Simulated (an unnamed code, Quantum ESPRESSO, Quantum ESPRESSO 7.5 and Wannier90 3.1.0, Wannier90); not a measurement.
# Ballistic channels from Wannier functions: straight Al chain, spacing 2.23 Å

How many channels does the wire offer, and does a small Wannier basis get them right? The wire: straight Al chain, spacing 2.23 Å.

Main program and level: Quantum ESPRESSO 7.5 and Wannier90 3.1.0; plane-wave DFT, PBE, GBRV ultrasoft pseudopotentials (cross-check by the unnamed code with PAW datasets).

## Step 1: Starting point

The cell holds 1 atom: 1 Al. Its edges and angles: a = 8.000 Å, b = 8.000 Å, c = 2.232 Å, α = 90.0°, β = 90.0°, γ = 90.0°. Vacuum lies along a and b. The structure's axis is c.

## Step 2: SCF with pw.x

File scf.in:

```
&control
  prefix = 'scf'
  outdir = './out'
  pseudo_dir = './pseudo'
  calculation = 'scf'
  tprnfor = .true.
/
&system
  ibrav = 0
  nat = 1
  ntyp = 1
  ecutwfc = 34
  ecutrho = 170
  occupations = 'smearing'
  smearing = 'mv'
  degauss = 0.005
/
&electrons
  conv_thr = 1e-07
  mixing_beta = 0.4
  electron_maxstep = 120
  mixing_mode = 'local-TF'
/
ATOMIC_SPECIES
  Al  26.9815  al_pbe_v1.uspp.F.UPF
CELL_PARAMETERS angstrom
  8.00000000000000 0.00000000000000 0.00000000000000
  0.00000000000000 8.00000000000000 0.00000000000000
  0.00000000000000 0.00000000000000 2.23200000000000
ATOMIC_POSITIONS crystal
  Al  0.000000000000 0.000000000000 0.000000000000
K_POINTS automatic
  1 1 32 0 0 0
```

Started as:

```console
$ OMP_NUM_THREADS=1 mpirun -n 2 pw.x -nk 2 -in scf.in > scf.out
```

What it wrote:

```text
Program PWSCF v.7.5 starts
[citation notice left out]

     Parallel version (MPI & OpenMP), running on       2 processor cores
     Number of MPI processes:                 2
     Threads/MPI process:                     1

     MPI processes distributed on     1 nodes
[...]
Current dimensions of program PWSCF are:
     Max number of different atomic species (ntypx) = 10
     Max number of k-points (npk) =  40000
     Max angular momentum in pseudopotentials (lmaxx) =  4
     Message from routine setup:
     using ibrav=0 with symmetry is DISCOURAGED, use correct ibrav instead

     K-points division:     npool     =       2
     Subspace diagonalization in iterative solution of the eigenvalue problem:
     a serial algorithm will be used

     G-vector sticks info
     --------------------
     sticks:   dense  smooth     PW     G-vecs:    dense   smooth      PW
     Sum        3093    2469    793                36141    25763    4649

     Using Slab Decomposition

     bravais-lattice index     =            0
     lattice parameter (alat)  =      15.1178  a.u.
     unit-cell volume          =     963.9861 (a.u.)^3
     number of atoms/cell      =            1
     number of atomic types    =            1
     number of electrons       =         3.00
     number of Kohn-Sham states=            6
     kinetic-energy cutoff     =      34.0000  Ry
     charge density cutoff     =     170.0000  Ry
     scf convergence threshold =      1.0E-07
     mixing beta               =       0.4000
     number of iterations used =            8  local-TF  mixing
     Exchange-correlation= SLA  PW   PBE  PBE
                           (   1   4   3   4   0   0   0)

     celldm(1)=  15.117809  celldm(2)=   0.000000  celldm(3)=   0.000000
     celldm(4)=   0.000000  celldm(5)=   0.000000  celldm(6)=   0.000000

     crystal axes: (cart. coord. in units of alat)
               a(1) = (   1.000000   0.000000   0.000000 )
               a(2) = (   0.000000   1.000000   0.000000 )
               a(3) = (   0.000000   0.000000   0.279000 )

     reciprocal axes: (cart. coord. in units 2 pi/alat)
               b(1) = (  1.000000  0.000000  0.000000 )
               b(2) = (  0.000000  1.000000  0.000000 )
               b(3) = (  0.000000  0.000000  3.584229 )

     PseudoPot. # 1 for Al read from file:
     ./pseudo/al_pbe_v1.uspp.F.UPF
     Pseudo is Ultrasoft + core correction, Zval =  3.0
     Generated by new atomic code, or converted to UPF format
     Using radial grid of  893 points,  3 beta functions with:
                l(1) =   0
                l(2) =   1
                l(3) =   2
     Q(r) pseudized with  8 coefficients,  rinner =    0.900   0.900   0.900
                                                       0.900   0.900

     atomic species   valence    mass     pseudopotential
     Al                3.00    26.98150     Al( 1.00)

     16 Sym. Ops., with inversion, found

   Cartesian axes

     site n.     atom                  positions (alat units)
         1        Al     tau(   1) = (   0.0000000   0.0000000   0.0000000  )

     number of k points=    17  Marzari-Vanderbilt smearing, width (Ry)=  0.0050
                       cart. coord. in units 2pi/alat
        k(    1) = (   0.0000000   0.0000000   0.0000000), wk =   0.0625000
        k(    2) = (   0.0000000   0.0000000   0.1120072), wk =   0.1250000
        k(    3) = (   0.0000000   0.0000000   0.2240143), wk =   0.1250000
        k(    4) = (   0.0000000   0.0000000   0.3360215), wk =   0.1250000
        k(    5) = (   0.0000000   0.0000000   0.4480287), wk =   0.1250000
        k(    6) = (   0.0000000   0.0000000   0.5600358), wk =   0.1250000
        k(    7) = (   0.0000000   0.0000000   0.6720430), wk =   0.1250000
        k(    8) = (   0.0000000   0.0000000   0.7840502), wk =   0.1250000
        k(    9) = (   0.0000000   0.0000000   0.8960573), wk =   0.1250000
        k(   10) = (   0.0000000   0.0000000   1.0080645), wk =   0.1250000
[...]
k(   17) = (   0.0000000   0.0000000  -1.7921147), wk =   0.0625000

     Dense  grid:    36141 G-vectors     FFT dimensions: (  64,  64,  18)

     Smooth grid:    25763 G-vectors     FFT dimensions: (  60,  60,  15)

     Estimated max dynamical RAM per process >      40.80 MB

     Estimated total dynamical RAM >      72.78 MB

     Initial potential from superposition of free atoms

     starting charge       2.9975, renormalised to       3.0000

     negative rho (up, down):  1.274E-06 0.000E+00
     Starting wfcs are    4 randomized atomic wfcs +    2 random wfcs

     total cpu time spent up to now is        0.2 secs

     per-process dynamical memory:    22.9 Mb

     Self-consistent Calculation

     iteration #  1     ecut=    34.00 Ry     beta= 0.40
     Davidson diagonalization with overlap
     ethr =  1.00E-02,  avg # of iterations =  7.1

     total cpu time spent up to now is        0.6 secs

     total energy              =      -6.56276970 Ry
     estimated scf accuracy    <       0.04655632 Ry

     iteration #  2     ecut=    34.00 Ry     beta= 0.40
[...]
negative rho (up, down):  1.602E-03 0.000E+00

[...]
total energy              =      -6.55111239 Ry
     estimated scf accuracy    <       0.02734135 Ry

     iteration #  3     ecut=    34.00 Ry     beta= 0.40
[...]
total energy              =      -6.55420398 Ry
     estimated scf accuracy    <       0.00191181 Ry

     iteration #  4     ecut=    34.00 Ry     beta= 0.40
[...]
total energy              =      -6.55327131 Ry
     estimated scf accuracy    <       0.00189247 Ry

     iteration #  5     ecut=    34.00 Ry     beta= 0.40
[...]
negative rho (up, down):  3.664E-05 0.000E+00

[...]
total energy              =      -6.55359938 Ry
     estimated scf accuracy    <       0.00006050 Ry

     iteration #  6     ecut=    34.00 Ry     beta= 0.40
[...]
negative rho (up, down):  2.599E-05 0.000E+00

[...]
total energy              =      -6.55361476 Ry
     estimated scf accuracy    <       0.00001051 Ry

     iteration #  7     ecut=    34.00 Ry     beta= 0.40
[...]
negative rho (up, down):  6.856E-06 0.000E+00

[...]
total energy              =      -6.55362165 Ry
     estimated scf accuracy    <       0.00000073 Ry

     iteration #  8     ecut=    34.00 Ry     beta= 0.40
[...]
negative rho (up, down):  1.052E-05 0.000E+00

[...]
total energy              =      -6.55362185 Ry
     estimated scf accuracy    <       0.00000021 Ry

     iteration #  9     ecut=    34.00 Ry     beta= 0.40
[...]
negative rho (up, down):  8.863E-06 0.000E+00

[...]
End of self-consistent calculation

          k = 0.0000 0.0000 0.0000 (  3187 PWs)   bands (ev):

    -9.4370  -3.3004  -3.3004   0.1402   1.2898   2.2476

          k = 0.0000 0.0000 0.1120 (  3171 PWs)   bands (ev):

    -9.4088  -3.2728  -3.2728   0.1687   1.3192   2.2770

          k = 0.0000 0.0000 0.2240 (  3211 PWs)   bands (ev):

    -9.3242  -3.1903  -3.1903   0.2543   1.4074   2.3649

          k = 0.0000 0.0000 0.3360 (  3212 PWs)   bands (ev):

    -9.1835  -3.0527  -3.0527   0.3965   1.5544   2.5114

          k = 0.0000 0.0000 0.4480 (  3216 PWs)   bands (ev):

    -8.9872  -2.8602  -2.8602   0.5945   1.7602   2.7164

          k = 0.0000 0.0000 0.5600 (  3228 PWs)   bands (ev):

    -8.7361  -2.6128  -2.6128   0.8471   2.0247   2.9800

[...]
the Fermi energy is    -2.8509 ev

!    total energy              =      -6.55362185 Ry
     estimated scf accuracy    <       0.00000003 Ry
     smearing contrib. (-TS)   =      -0.00019859 Ry
     internal energy E=F+TS    =      -6.55342326 Ry

     The total energy is F=E-TS. E is the sum of the following terms:
     one-electron contribution =      -4.26328391 Ry
     hartree contribution      =       2.49621062 Ry
     xc contribution           =      -4.14655354 Ry
     ewald contribution        =      -0.63979643 Ry

     convergence has been achieved in   9 iterations

     negative rho (up, down):  8.863E-06 0.000E+00

     Forces acting on atoms (cartesian axes, Ry/au):

     atom    1 type  1   force =     0.00000000    0.00000000    0.00000000

     Total force =     0.000000     Total SCF correction =     0.000000

[...]
=------------------------------------------------------------------------------=
   JOB DONE.
=------------------------------------------------------------------------------=
```

The job ended after 3.1 s (2 MPI ranks of Arm Neoverse V2, shared host; peak memory 0.15 GiB; 6 s of CPU time).

Numbers from this step:

| Quantity | Value |
| --- | --- |
| free energy | -89.1666 eV |
| Fermi energy | -2.851 eV |

The run needed 9 iterations to bring the estimated error under 1e-07 Ry.

## Step 3: Full uniform mesh without symmetry

Wannier90 needs the states on a whole uniform mesh, listed point by point, without symmetry.

File nscf.in:

```
&control
  prefix = 'nscf'
  outdir = './out'
  pseudo_dir = './pseudo'
  calculation = 'nscf'
/
&system
  ibrav = 0
  nat = 1
  ntyp = 1
  ecutwfc = 34
  ecutrho = 170
  occupations = 'smearing'
  smearing = 'mv'
  degauss = 0.005
  nosym = .true.
  noinv = .true.
  nbnd = 11
/
&electrons
  conv_thr = 1e-09
  mixing_beta = 0.4
  electron_maxstep = 120
  mixing_mode = 'local-TF'
  diago_full_acc = .true.
/
ATOMIC_SPECIES
  Al  26.9815  al_pbe_v1.uspp.F.UPF
CELL_PARAMETERS angstrom
  8.00000000000000 0.00000000000000 0.00000000000000
  0.00000000000000 8.00000000000000 0.00000000000000
  0.00000000000000 0.00000000000000 2.23200000000000
ATOMIC_POSITIONS crystal
  Al  0.000000000000 0.000000000000 0.000000000000
K_POINTS crystal
16
  0.0000000000 0.0000000000 0.0000000000 0.0625
  0.0000000000 0.0000000000 0.0625000000 0.0625
  0.0000000000 0.0000000000 0.1250000000 0.0625
  0.0000000000 0.0000000000 0.1875000000 0.0625
  0.0000000000 0.0000000000 0.2500000000 0.0625
  0.0000000000 0.0000000000 0.3125000000 0.0625
  0.0000000000 0.0000000000 0.3750000000 0.0625
  0.0000000000 0.0000000000 0.4375000000 0.0625
  0.0000000000 0.0000000000 0.5000000000 0.0625
  0.0000000000 0.0000000000 0.5625000000 0.0625
  0.0000000000 0.0000000000 0.6250000000 0.0625
  0.0000000000 0.0000000000 0.6875000000 0.0625
  0.0000000000 0.0000000000 0.7500000000 0.0625
  0.0000000000 0.0000000000 0.8125000000 0.0625
  0.0000000000 0.0000000000 0.8750000000 0.0625
  0.0000000000 0.0000000000 0.9375000000 0.0625
```

Started as:

```console
$ cp -r out/scf.save out/nscf.save
$ cp out/scf.xml out/nscf.xml
$ OMP_NUM_THREADS=1 mpirun -n 2 pw.x -nk 1 -in nscf.in > nscf.out
```

What it wrote:

```text
[banner, memory and clock lines left out]
Program PWSCF v.7.5 starts
[citation notice left out]

[...]
bravais-lattice index     =            0
     lattice parameter (alat)  =      15.1178  a.u.
     unit-cell volume          =     963.9861 (a.u.)^3
     number of atoms/cell      =            1
     number of atomic types    =            1
     number of electrons       =         3.00
     number of Kohn-Sham states=           11
     kinetic-energy cutoff     =      34.0000  Ry
     charge density cutoff     =     170.0000  Ry
     Exchange-correlation= SLA  PW   PBE  PBE
                           (   1   4   3   4   0   0   0)

[...]
PseudoPot. # 1 for Al read from file:
     ./pseudo/al_pbe_v1.uspp.F.UPF
     Pseudo is Ultrasoft + core correction, Zval =  3.0
     Generated by new atomic code, or converted to UPF format
     Using radial grid of  893 points,  3 beta functions with:
                l(1) =   0
                l(2) =   1
                l(3) =   2
     Q(r) pseudized with  8 coefficients,  rinner =    0.900   0.900   0.900
                                                       0.900   0.900

     atomic species   valence    mass     pseudopotential
     Al                3.00    26.98150     Al( 1.00)

     No symmetry found

[...]
number of k points=    16  Marzari-Vanderbilt smearing, width (Ry)=  0.0050
[...]
Dense  grid:    36141 G-vectors     FFT dimensions: (  64,  64,  18)

     Smooth grid:    25763 G-vectors     FFT dimensions: (  60,  60,  15)

     The potential is recalculated from file :
     ./out/nscf.save/charge-density

     negative rho (up, down):  8.863E-06 0.000E+00
     Starting wfcs are    4 randomized atomic wfcs +    7 random wfcs

     Band Structure Calculation
     Davidson diagonalization with overlap

     ethr =  3.33E-11,  avg # of iterations = 59.1

     End of band structure calculation

          k = 0.0000 0.0000 0.0000 (  3187 PWs)   bands (ev):

    -9.4389  -3.3015  -3.3015   0.1402   1.2899   2.2473   3.1081   3.1081
     3.4926   5.5497   5.8304

          k = 0.0000 0.0000 0.2240 (  3211 PWs)   bands (ev):

    -9.3261  -3.1915  -3.1915   0.2543   1.4075   2.3646   3.2242   3.2242
     3.6003   5.6661   5.9442

[...]
the Fermi energy is    -2.8519 ev
     (compare with:    -2.8509 eV, computed in scf)

[...]
```

It took 4.4 s on 2 MPI ranks; peak memory 0.1 GiB; 8.7 s of CPU time.

Read from the output:

* Fermi energy: -2.852 eV

[end of part 1 of 5]

[Logs are printed without paths, hosts, clocks, repeated set-up lines and the standing remarks that a program may print on its own settings, such as how far it seeks lower states.]

[Hosts, paths, dates, database ids (printed as entryN), source tags and the programs' standing remarks are cut or masked in the printed files.]

[Maps of the electrostatic potential energy from the unnamed code leave out the sawtooth potential of an applied field or a dipole correction, so their vacuum need not be flat; planar profiles and work functions include it.]
